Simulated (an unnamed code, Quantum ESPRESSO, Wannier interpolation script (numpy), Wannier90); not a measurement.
# 1 ML Co on Re(0001), fcc site, 1 substrate layers: intrinsic Hall effects, part 3 of 3

How large a transverse current does the Berry curvature of 1 ML Co on Re(0001), fcc site, 1 substrate layers drive, and how does it follow the filling?

Quantum ESPRESSO and Wannier90; PBEsol, plane waves, spinors with spin–orbit coupling; Wannier interpolation.

So far. Step 2 (The state with spin–orbit coupling): The run ends ferromagnetic, in the typed pattern.

### Step 9. Interpolation on dense meshes

Level of this step: Wannier interpolation of PBEsol plane-wave DFT on spinors with spin-orbit coupling, PseudoDojo norm-conserving fully relativistic potentials; rigid bands, intrinsic parts; majority spin along the axis (Wannier interpolation script (numpy)).

The Berry curvature peaks sharply where spin–orbit coupling splits states near the Fermi energy, so the sum is repeated on finer meshes, and a temperature smooths the occupation step.

A script takes Wannier90's subspace and gauge as they are, with no iterations of its own, and reads the exact spin matrices. Pairs of states closer than 0.02 eV are damped in the spin and orbital sums (the key broadening serves the optics alone). Meshes are rounded to multiples of the Wannier mesh, and the results are averaged over the point group, which imposes its zeros and equalities. The key l_leaves_out drops the listed p shells from the orbital operator. The cell holds 16.1 Å along the normal, vacuum included. Logs give S/cm of that cell; tables and results give the sheet's conductance, and components with a current or field along the normal have no meaning. The axis is that of the majority spin, which the programs print as a positive magnetization.

Input file berry.in:

```
seed = w
model = wannier90
reduce_mesh = true
fermi_energy = 1.62951
temperature = 100
threads = 2
electrons = 16
moments = 0.000 0.000 -0.132  -0.000 0.000 1.523
meshes = 66 66 1  144 144 1  216 216 1
outer_window = -6.39 41.0
frozen_window = -6.39 4.63
l_leaves_out = 2 5  # p shells of the metals
broadening = 0.05
plane = -0.5 -0.5 -0.0  1 0 0  0 1 0
plane_points = 61
node_window = 0.2
node_mesh = 14
```

Started as:

```bash
$ python berry.py berry.in
```

The program printed:

```text
Wannier interpolation of Berry-phase quantities

 bands 160, functions 36, k-points 36 (6 6 1), neighbours 8
 states in the outer window: 128 to 158; frozen: 20 to 26
 subspace: Omega_I = 28.7292 A^2 [...]; least singular value of the projections 6.88e-02; [...]; share on the trial orbitals 0.9741
 total spread 50.1161 A^2
   n      centre (A)                     spread (A^2)
   1    0.0000    0.0000    7.0599     2.2881
   2    0.0000    0.0000    7.0605     2.2786
   3    0.0000    0.0000    6.6666     2.3875
   4    0.0000    0.0000    6.6584     2.3859
   5    0.0000   -0.0012    6.9090     2.4507
   6    0.0000    0.0001    6.9076     2.4424
[...]
sums are averaged over 6 operations of the point group (3 with time reversal)
 Fermi level of the model for 16 electrons at 100 K: 1.5843 eV (-45 meV from the typed one)
 model ready after 5 s

 anomalous Hall conductivity at the Fermi level (S/cm)
   mesh            T = 0: yz          zx          xy    |  T: yz          zx          xy       seconds   points summed
   66   66    1          0.0         0.0       -26.8  |         0.0         0.0       -27.1       5.2      4356
  144  144    1          0.0         0.0       -22.3  |         0.0         0.0       -24.3       4.6      3924
  216  216    1          0.0         0.0       -19.2  |         0.0         0.0       -22.8       9.6      8460
 mesh 66 66 1: spin Hall z:xy x:yz y:zx     -93.3       2.5     -18.7; orbital    1417.4    -194.1     541.2; Nernst   0.000   0.000  -0.198
 mesh 144 144 1: spin Hall z:xy x:yz y:zx     -95.9       2.6     -18.2; orbital    1417.9    -194.1     541.5; Nernst   0.000   0.000  -0.134
 mesh 216 216 1: spin Hall z:xy x:yz y:zx     -96.3       2.6     -18.2; orbital    1417.8    -194.2     541.3; Nernst   0.000   0.000  -0.124
 largest part removed by the averaging on the shifted mesh 66 66 1 (noise of model and mesh): ahc 1, shc 3, ohc 28

 at the Fermi level, T = 100 K: states below 16.000, density of states 2.330 /eV a cell
 anomalous Nernst conductivity yz zx xy (A/(m K)):     0.000     0.000    -0.124
 plasma energies xx yy zz (eV):    3.301    3.301    0.000
 spin moment of the model (muB):    0.000    0.000    1.289
 orbital moment about the atoms (muB):   0.0000   0.0000   0.1246
 spin Hall conductivity ((hbar/e) S/cm); rows current, columns field
   x        41.3        0.0        0.0
             0.0      -41.3        2.6
             0.0       18.2        0.0
   y         0.0      -41.3       -2.6
           -41.3        0.0        0.0
           -18.2        0.0        0.0
   z         0.0      -96.3        0.0
            96.3        0.0        0.0
             0.0        0.0        0.0
 orbital (atom-centred) Hall conductivity ((hbar/e) S/cm); rows current, columns field
   x        40.1        0.0        0.0
             0.0      -40.1     -194.2
             0.0     -541.3        0.0
   y         0.0      -40.1      194.2
           -40.1        0.0        0.0
           541.3        0.0        0.0
   z         0.0     1417.8        0.0
         -1417.8        0.0        0.0
             0.0        0.0        0.0
 Berry curvature dipole D_ab:   0.0000   0.0034   0.0000  -0.0034   0.0000   0.0000   0.0000   0.0000   0.0000

[...]
curvature map on 61 x 61 points: largest |Omega| x y z (A^2)       10.5       10.3      191.8

 touching points of neighbouring bands within 0.2 eV: 0 found (0 s; the search isn't exhaustive)
    k (fractional)              lower band  E-EF (eV)  Chern number

 done after 28 s
```

Wall time 28 s (2 threads of Arm Neoverse V2, shared host); peak memory 0.59 GiB; 50 s of CPU time.

Counting electrons on the dense mesh moves the Fermi energy by -45 meV from the typed one; the mesh and smearing of the self-consistent run and the miss of the model all enter. All sums of the script use the moved value.

The model follows the run's bands within 1.5 eV of the Fermi energy to 6.7 meV r.m.s. and 60 meV at worst, inside the 50 and 400 meV that were set as limits.

On the meshes from coarse to fine the Hall conductance at 100 K reads -0.113, -0.101 and -0.095 e²/h. The value is small, and the last step changes it by about 0.006.

On the meshes from coarse to fine the spin Hall component z:xy at 100 K reads -0.388, -0.398 and -0.400 (hbar/e) e²/h. The last step changes it by under 1 %, so at the Fermi energy the sum has settled for this model.

T = 100 K, mesh [216, 216, 1]. Anomalous Hall conductivity, xy against shift of the Fermi energy, zero at the neutral filling:

| shift of the Fermi energy (eV) | anomalous Hall conductivity, xy (e²/h) |
| --- | --- |
| -1.50 | 2.02 |
| -1.40 | 0.944 |
| -1.30 | -0.059 |
| -1.20 | -1.21 |
| -1.10 | -1.35 |
| -1.00 | -2.75 |
| -0.90 | -6.78 |
| -0.80 | -0.195 |
| -0.65 | 1.51 |
| -0.55 | 0.607 |
| -0.45 | -1.80 |
| -0.35 | -0.282 |
| -0.25 | 0.151 |
| -0.15 | -0.682 |
| -0.05 | -0.149 |
| 0.00 | -0.095 |
| 0.05 | -0.113 |
| 0.15 | -0.434 |
| 0.25 | -0.074 |
| 0.35 | 2.15 |
| 0.45 | 0.71 |
| 0.55 | 0.15 |
| 0.65 | 1.33 |
| 0.80 | -0.719 |
| 0.90 | -1.11 |
| 1.00 | -0.271 |
| 1.10 | -0.044 |
| 1.20 | 0.295 |
| 1.30 | -2.03 |
| 1.40 | -0.189 |
| 1.50 | -0.278 |

T = 100 K, mesh [216, 216, 1]. Anomalous Nernst conductivity, xy against shift of the Fermi energy, zero at the neutral filling:

| shift of the Fermi energy (eV) | anomalous Nernst conductivity, xy (nA/K) |
| --- | --- |
| -1.50 | 0.034 |
| -1.35 | 1.12 |
| -1.20 | -0.536 |
| -1.05 | 1.85 |
| -0.95 | 4.46 |
| -0.80 | -3.36 |
| -0.65 | 2.55 |
| -0.50 | 4.10 |
| -0.35 | -0.62 |
| -0.20 | -0.333 |
| -0.05 | 0.188 |
| 0.00 | -0.2 |
| 0.05 | -0.174 |
| 0.20 | -0.05 |
| 0.35 | 0.692 |
| 0.50 | 0.713 |
| 0.65 | 1.12 |
| 0.80 | 1.15 |
| 0.95 | -1.26 |
| 1.05 | -1.64 |
| 1.20 | 1.77 |
| 1.35 | -2.17 |
| 1.50 | -0.46 |

Bands and moments of 0 K. The anomalous Nernst conductivity, xy by T:

| T (K) | anomalous Nernst conductivity, xy (nA/K) |
| --- | --- |
| 50 | -0.166 |
| 100 | -0.2 |
| 150 | -0.171 |
| 200 | -0.164 |
| 300 | -0.212 |
| 400 | -0.237 |
| 500 | -0.229 |

T = 100 K, mesh [216, 216, 1]. Table of spin Hall conductivity, z:xy by shift of the Fermi energy, zero at the neutral filling:

| shift of the Fermi energy (eV) | spin Hall conductivity, z:xy ((hbar/e) e²/h) |
| --- | --- |
| -1.50 | -0.22 |
| -1.40 | 0.534 |
| -1.30 | 0.451 |
| -1.20 | -0.025 |
| -1.10 | 0.189 |
| -1.00 | -0.92 |
| -0.90 | -1.46 |
| -0.80 | -0.308 |
| -0.65 | 0.379 |
| -0.55 | -0.035 |
| -0.45 | -1.36 |
| -0.35 | -0.845 |
| -0.25 | -0.673 |
| -0.15 | -0.571 |
| -0.05 | -0.441 |
| 0.00 | -0.4 |
| 0.05 | -0.387 |
| 0.15 | -0.565 |
| 0.25 | -1.18 |
| 0.35 | 0.043 |
| 0.45 | 0.185 |
| 0.55 | 0.417 |
| 0.65 | 0.135 |
| 0.80 | -0.125 |
| 0.90 | 0.123 |
| 1.00 | -0.069 |
| 1.10 | 0.89 |
| 1.20 | 1.30 |
| 1.30 | 0.197 |
| 1.40 | -0.411 |
| 1.50 | -0.091 |

Sign(Ω) log10(1 + |Ω|/Å²), Ω along z of the filled states over k along [1.0, 0.0, 0.0] and k along [0.0, 1.0, 0.0].

Ten even steps from '_' (-1.21) to '@' (1.26), each cell a mean:
```
====**####################++==++##**==++++::..::==**--==%%++
====****##################****==++##====**--::----**++==##++
----==++******########********====------**==--------==**----
==------==++****########****++==------++##------------==++**
::..::----==++******++++****++====----::::::::----------::::
::__::----==++++##**++++**##**====----::......::--------::::
::__::::--====++--==********==--++==----::....::--**++**++::
==..::::------::..::::++++++--::..::------::::::--++--====++
----------==--::....::++######==......::--------::----==++--
----------==++--....::--========--::....--++==----------@@++
============++==::::::============++==::::================++
====******++++****++--++**========++##++--++##**++++******==
::__++**********##****++**##++====++%%**++**##**************
**++==**####****##++==##**++**++====**++++##++==********####
++++++++==##########++==****--::::::::::--****==**##########
##==------**##########****##++::........::==##**############
##**++++++++**########********====--::::--==++********######
##**++++++++++**######******++++====----======++++******####
++--==++++++++++++--**####**++====------------====++**######
**++----++++++++==--++********==------::::::------==++****##
::--++==--****++++--++++..==++==----::::......::::--====**++
--..==**==**######++++**::::==++==----==::......--==----====
```
Columns: k along [1.0, 0.0, 0.0] from -0.5 to 0.5; rows upwards: k along [0.0, 1.0, 0.0] from -0.5 to 0.5.

### Step 10. Spin Hall conductivity by postw90

postw90 gives one component by its own formula, as a check of size and sign.

Input file w.win:

```
(the same file with)
berry = true
berry_task = shc
shc_method = qiao
berry_kmesh = 54 54 1
shc_alpha = 1
shc_beta = 2
shc_gamma = 3
kubo_adpt_smr = false
kubo_smr_fixed_en_width = 0.02
fermi_energy_min = 0.6295
fermi_energy_max = 2.6295
fermi_energy_step = 0.1
```

Started as:

```bash
$ OMP_NUM_THREADS=1 mpirun -n 2 postw90.x w > shc.out
```

The program printed:

```text
[excerpt: banners, tables of k-points and intermediate centres left out]
                                    SYSTEM
                                    ------
                              Lattice Vectors (Ang)
                    a_1     2.760800   0.000000   0.000000
                    a_2    -1.380400   2.390923   0.000000
                    a_3     0.000000   0.000000  16.092446
                   Unit Cell Volume:     106.22399  (Ang^3)
                        Reciprocal-Space Vectors (Ang^-1)
                    b_1     2.275857   1.313966  -0.000000
                    b_2     0.000000   2.627933   0.000000
                    b_3     0.000000  -0.000000   0.390443
 *----------------------------------------------------------------------------*
 |   Site       Fractional Coordinate          Cartesian Coordinate (Ang)     |
 +----------------------------------------------------------------------------+
 | re   1   0.00000   0.00000   0.43499   |    0.00000   0.00000   7.00000    |
 | co   1   0.66667   0.33333   0.56501   |    1.38040   0.79697   9.09244    |
 *----------------------------------------------------------------------------*
 *-------------------------------- POSTW90 -----------------------------------*
 |  Number of Wannier Functions               :                36             |
 |  Number of electrons per state             :                 1             |
 |  Scissor shift applied to conduction bands :             0.000             |
 |  Number of valence bands                   :       not defined             |
 |  Fermi energy     :      21 steps from    0.629 to    2.630 eV             |
 |  Output verbosity (1=low, 5=high)          :                 1             |
 |  Timing Level (1=low, 5=high)              :                 1             |
[... cut ...]
 | Completeness relation is fully satisfied [Eq. (B1), PRB 56, 12847 (1997)]  |
 +----------------------------------------------------------------------------+
 |                  b_k Vectors (Ang^-1) and Weights (Ang^2)                  |
 |                  ----------------------------------------                  |
 |            No.         b_k(x)      b_k(y)      b_k(z)        w_b           |
 |            ---        --------------------------------     --------        |
 +----------------------------------------------------------------------------+
 |                           b_k Directions (Ang^-1)                          |
 |                           -----------------------                          |
 |            No.           x           y           z                         |
 |            ---        --------------------------------                     |
 +----------------------------------------------------------------------------+
 Reading restart information from file w.chk :
 written on   at 23:17:23 ... done
 Reading overlaps from w.mmn in get_AA_R
 Computed and read Wannier centres different. This can happen for guiding_centres=T
 Reading spin matrices from w.spn in get_SS_R : Created
 Reading spin matrices from w.spn in get_SHC_R : Created
 Reading overlaps from w.mmn in get_SHC_R
 Properties calculated in module  b e r r y
   * Spin Hall Conductivity
     Qiao's SHC (Phys.Rev.B 98.214402)
     Fermi energy scan
 Calculation started
   k-points       wall      diff
 Interpolation grid: 54 54 1
 Using fixed smearing
       fixed smearing width    0.020 eV
 Output data files related to Spin Hall conductivity:
   * w-shc-fermiscan.dat
 All done: postw90 exiting
```

Hardware: 2 MPI ranks.

T = 0 K, mesh [54, 54, 1]. Table of spin Hall conductivity, z:xy by shift of the Fermi energy, zero at the Fermi energy typed for the model:

| shift of the Fermi energy (eV) | spin Hall conductivity, z:xy ((hbar/e) e²/h) |
| --- | --- |
| -1.000 | -1.50 |
| -0.900 | -0.687 |
| -0.800 | 0.222 |
| -0.700 | 0.16 |
| -0.600 | -0.088 |
| -0.500 | -1.42 |
| -0.400 | -0.668 |
| -0.300 | -0.591 |
| -0.200 | -0.473 |
| -0.100 | -0.424 |
| 0.000 | -0.364 |
| 0.100 | -0.454 |
| 0.200 | -1.16 |
| 0.300 | 0.118 |
| 0.400 | 0.293 |
| 0.500 | 0.524 |
| 0.600 | 0.13 |
| 0.700 | -0.032 |
| 0.800 | 0.253 |
| 0.900 | 0.014 |
| 1.000 | 0.757 |

The scan is centred on the Fermi energy typed for the model. At zero temperature and on this coarse mesh it is a rough check: at zero shift it gives -0.364 against -0.400 from the script's dense sum, whose Fermi energy is moved by -45 meV.

### Step 11. What came out

| Property | Result |
| --- | --- |
| state | ferromagnetic |
| anomalous Hall conductivity at 100 K, σ_xy | -0.095 e²/h |
| anomalous Nernst conductivity at 100 K, α_xy | -0.199 nA/K |
| spin Hall conductivity z:xy (spin:current,field) at 100 K | -0.4 (hbar/e) e²/h |
| Wannier functions | 36, miss along the path 6.7 meV r.m.s. near the Fermi energy |

**Reading.** At 100 K the intrinsic Hall conductivity of the sheet is -0.095 e²/h (in doubt, see below). The spin Hall conductivity z:xy is -0.4 (hbar/e) e²/h. In doubt: the Hall value (on a common mesh the model from a second program gives 0.00429 against -0.0947 for one component). A shift of the Fermi energy by ±0.1 eV moves the largest component between -0.27 and -0.062 e²/h, so doping, disorder or another functional can change it much. The curvature on the map reaches about 192 Å². In the results only the spin Hall component with the spin along the moments is given; where spin–orbit splittings are small, it also hangs on the damping of close pairs (0.02 eV here). Only the intrinsic part is computed; wherever there are carriers, scattering adds side-jump and skew parts of either sign. The typed magnetic state was kept; it was not shown to be the lowest, and a real sample may order otherwise. The atoms were not relaxed.

[Logs and program files are shortened in this print: banners, set-up blocks, solver, clock and traceback lines can be left out without a mark of their own.]

[Logs are printed without paths, hosts, clocks, repeated set-up lines and the standing remarks that a program may print on its own settings, such as how far it seeks lower states.]

[Hosts, paths, dates, database ids (printed as entryN), source tags and the programs' standing remarks are cut or masked in the printed files.]

[Where a cell is said to come from a database of computed structures, the database is the Materials Project.]

[Lattice constants of own cells that a recipe calls measured were typed without a cited source.]

[This study's Quantum ESPRESSO runs used version 7.5.]
